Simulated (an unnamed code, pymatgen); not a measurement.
# What does SrBe₂Ge₂ look like in a diffractometer?

Space group I4/mmm (no. 139), a = 4.1451 Å, c = 10.1071 Å.

```
site  atom  x    y       z
  2a    Sr  0    0       0
  4e    Ge  0    0  0.3688
  4d    Be  0  1/2     1/4
```

The structure is made up (other elements in a known structure type) and was relaxed with DFT (PBE) in that symmetry; it need not be stable.

Q: Which lines appear with Cu Kα1 X-rays, λ = 1.54056 Å between 10° and 80°, and how strong are they (lines of intensity 2 or more; isotropic B of 0.32 Å² (Sr), 0.24 Å² (Ge) and 0.53 Å² (Be))?

| 2θ (°) | d (Å) | I | hkl |
| --- | --- | --- | --- |
| 17.535 | 5.0536 | 11.6 | 002 |
| 30.473 | 2.9310 | 82.4 | 110 |
| 34.271 | 2.6144 | 100.0 | 103 |
| 35.373 | 2.5354 | 16.7 | 112 |
| 43.636 | 2.0725 | 36.7 | 200 |
| 47.369 | 1.9175 | 3.8 | 202 |
| 47.468 | 1.9138 | 4.8 | 114 |
| 50.169 | 1.8169 | 22.6 | 105 |
| 56.625 | 1.6241 | 44.7 | 213 |
| 63.418 | 1.4655 | 11.4 | 220 |
| 63.661 | 1.4605 | 6.5 | 116 |
| 68.638 | 1.3662 | 16.9 | 215 |
| 71.981 | 1.3108 | 12.8 | 310 |
| 72.209 | 1.3072 | 3.1 | 206 |
| 74.106 | 1.2784 | 9.7 | 303 |
| 74.759 | 1.2688 | 3.4 | 312 |
| 75.135 | 1.2634 | 3.2 | 008 |

The strongest lines are 103 at 34.27°, 110 at 30.47° and 213 at 56.62°. These are simulated lines (pymatgen; kinematic powder X-ray diffraction, neutral independent atoms without anomalous dispersion, Lorentz-polarisation factor of an unpolarised beam without monochromator).

Intensity goes as |F|² × multiplicity × Lorentz-polarisation factor, with F = Σ f exp(−B s²) × Σ exp 2πi(hx + ky + lz) over the elements, s = sin θ/λ (f in electrons):

| hkl | s (Å⁻¹) | Sr: f·T × phase sum | Ge: f·T × phase sum | Be: f·T × phase sum | abs F | m | LP | I |
| --- | --- | --- | --- | --- | --- | --- | --- | --- |
| 103 | 0.191 | 30.00 × (2.00) | 25.68 × (3.14) | 2.08 × (0.00) | 140.7 | 8 | 20.3 | 100.0 |
| 213 | 0.308 | 24.85 × (2.00) | 21.35 × (3.14) | 1.58 × (0.00) | 116.7 | 16 | 6.6 | 44.7 |
| 110 | 0.171 | 30.99 × (2.00) | 26.51 × (4.00) | 2.24 × (-4.00) | 159.1 | 4 | 26.2 | 82.4 |

For 103, |F| is 82 % of what all atoms in phase would give; for 213 it is 83 %.

Predict the lines for neutrons of λ = 2.52 Å, 0° to 150° (lines of intensity 0.1 or more), with isotropic B of 1.54 Å² (Sr), 1.37 Å² (Ge) and 2.23 Å² (Be).

| 2θ (°) | d (Å) | I | hkl |
| --- | --- | --- | --- |
| 28.876 | 5.0536 | 18.1 | 002 |
| 38.361 | 3.8351 | 7.5 | 101 |
| 50.921 | 2.9310 | 8.7 | 110 |
| 57.625 | 2.6144 | 82.7 | 103 |
| 59.598 | 2.5354 | 85.5 | 112 |
| 59.823 | 2.5268 | 1.7 | 004 |
| 74.883 | 2.0725 | 100.0 | 200 |
| 82.157 | 1.9175 | 9.9 | 202 |
| 82.353 | 1.9138 | 68.8 | 114 |
| 87.426 | 1.8233 | 3.9 | 211 |
| 87.815 | 1.8169 | 28.5 | 105 |
| 96.833 | 1.6845 | 0.3 | 006 |
| 101.757 | 1.6241 | 75.1 | 213 |
| 103.682 | 1.6024 | 2.4 | 204 |
| 118.583 | 1.4655 | 63.5 | 220 |
| 119.247 | 1.4605 | 56.0 | 116 |
| 127.068 | 1.4075 | 6.6 | 222 |
| 133.972 | 1.3690 | 1.8 | 301 |
| 134.514 | 1.3662 | 50.8 | 215 |
| 135.060 | 1.3635 | 5.5 | 107 |
| 147.998 | 1.3108 | 11.2 | 310 |
| 149.114 | 1.3072 | 1.2 | 206 |

The strongest lines are 200 at 74.88°, 112 at 59.60° and 103 at 57.62°. Calculated with pymatgen: kinematic powder neutron diffraction, constant wavelength, bound coherent scattering lengths of natural elements, Lorentz factor 1/(sin² θ cos θ), nuclear scattering alone.

Intensity goes as |F|² × multiplicity × Lorentz factor, with F = Σ b exp(−B s²) × Σ exp 2πi(hx + ky + lz) over the elements, s = sin θ/λ (b in fm):

| hkl | s (Å⁻¹) | Sr: b·T × phase sum | Ge: b·T × phase sum | Be: b·T × phase sum | abs F | m | L | I |
| --- | --- | --- | --- | --- | --- | --- | --- | --- |
| 200 | 0.241 | 6.42 × (2.00) | 7.56 × (4.00) | 6.84 × (4.00) | 70.4 | 4 | 3.4 | 100.0 |
| 213 | 0.308 | 6.07 × (2.00) | 7.19 × (3.14) | 6.31 × (0.00) | 34.7 | 16 | 2.6 | 75.1 |
| 110 | 0.171 | 6.71 × (2.00) | 7.87 × (4.00) | 7.30 × (-4.00) | 15.7 | 4 | 6.0 | 8.7 |

For 200, |F| is 100 % of what all atoms in phase would give; for 110 it is 21 %.

Scattering powers: Sr Z = 38, b = 7.02 fm, Ge Z = 32, b = 8.185 fm and Be Z = 4, b = 7.79 fm.

Wall times of the underlying runs (SrBe2Ge2), all on 4 threads of Intel Xeon 6975P-C (Granite Rapids), shared host:

| program | run | level | atoms | k-mesh | cutoff | wall time |
| --- | --- | --- | --- | --- | --- | --- |
| pymatgen | X-ray powder pattern | – | – | – | – | 2 s |
| pymatgen | neutron powder pattern | – | – | – | – | 1.8 s |
| unnamed code | cell relaxation | PBE | 5 | 9×9×9 | 420 eV | 11 s |

[Logs are printed without paths, hosts, clocks, repeated set-up lines and the standing remarks that a program may print on its own settings, such as how far it seeks lower states.]

[A formula made up here can match a known compound.]
